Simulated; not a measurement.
## 1T-ZrSe2 monolayer: dipole of the cell against applied field, fitted and tested on a withheld row

System: 1T-ZrSe2 monolayer, 2 Se and 1 Zr in the cell. Cell as run: a = 3.698, b = 3.698, c = 21.187 Å, angles 90.0, 90.0, 120.0°, 3 atoms. From the study “1T-ZrSe2 monolayer in a perpendicular field”.

Method: plane-wave DFT, PBEsol-D3(BJ), built-in PAW; response to a field along the normal, atoms held. Semilocal functionals give gaps that are too small, and excitons are not included. The field series itself is without spin-orbit coupling.

Results; the value marked ? is withheld:

```csv
applied field (V/Å),dipole of the cell (e·Å)
-0.05,-0.0173
0,0.0000
0.05,?
0.1,0.0346
0.2,0.0692
0.3,0.1038
```

**Question.** What dipole of the cell should the row at applied field = 0.05 V/Å hold? Fit a suitable law to the other rows.

**Law.** In a weak field the induced dipole is proportional to the field, so the points should lie on a straight line whose intercept is the permanent dipole. In symbols, p = c0 + c1 F, with dipole of the cell in e·Å.

**Fit.** Least squares on 5 rows: the means are 0.11 for F and 0.03806 for the value; the sums about the means are Sxx = 0.082 and Sxy = 0.028372. So c1 = Sxy/Sxx = 0.346 and c0 = 0.03806 − c1 × 0.11 = 0.

```csv
applied field (V/Å),computed,fit,computed − fit
-0.05,-0.0173,-0.01730,0.00000
0,0.0000,0.00000,0.00000
0.1,0.0346,0.03460,0.00000
0.2,0.0692,0.06920,0.00000
0.3,0.1038,0.10380,0.00000
```

The slope, 0.346 e Å²/V, is the response of the cell; times 14.40 eV Å it is a polarisability volume α of 4.98 Å³. Over the cell's area of 11.84 Å², 4πα/A = 5.29 Å, which in a slab model is d (1 − 1/ε).

**Prediction.** At applied field = 0.05 V/Å the law predicts 0.01730 e·Å. The computed value is 0.0173 e·Å, within one unit of its last digit of the prediction. The row lies between fitted rows, so this is an interpolation. The miss is of the size of the rounding of the printed values.

Measured cost of this study's runs, whether or not they are used above (PBEsol-D3(BJ), ZrSe2, 3 atoms, k-mesh 12×12×1, cutoff 420 eV), all on 2 threads of Arm Neoverse N1, shared host:

| run | runs | wall time |
| --- | --- | --- |
| SCF, bands and DOS | 2 | 42 to 46 s each |
| SCF and bands | 4 | 24 to 25 s each |

[Logs are printed without paths, hosts, clocks, repeated set-up lines and the standing remarks that a program may print on its own settings, such as how far it seeks lower states.]

[Hosts, paths, dates, database ids (printed as entryN), source tags and the programs' standing remarks are cut or masked in the printed files.]

[Maps of the electrostatic potential energy from the program leave out the sawtooth potential of an applied field or a dipole correction, so their vacuum need not be flat; planar profiles and work functions include it.]
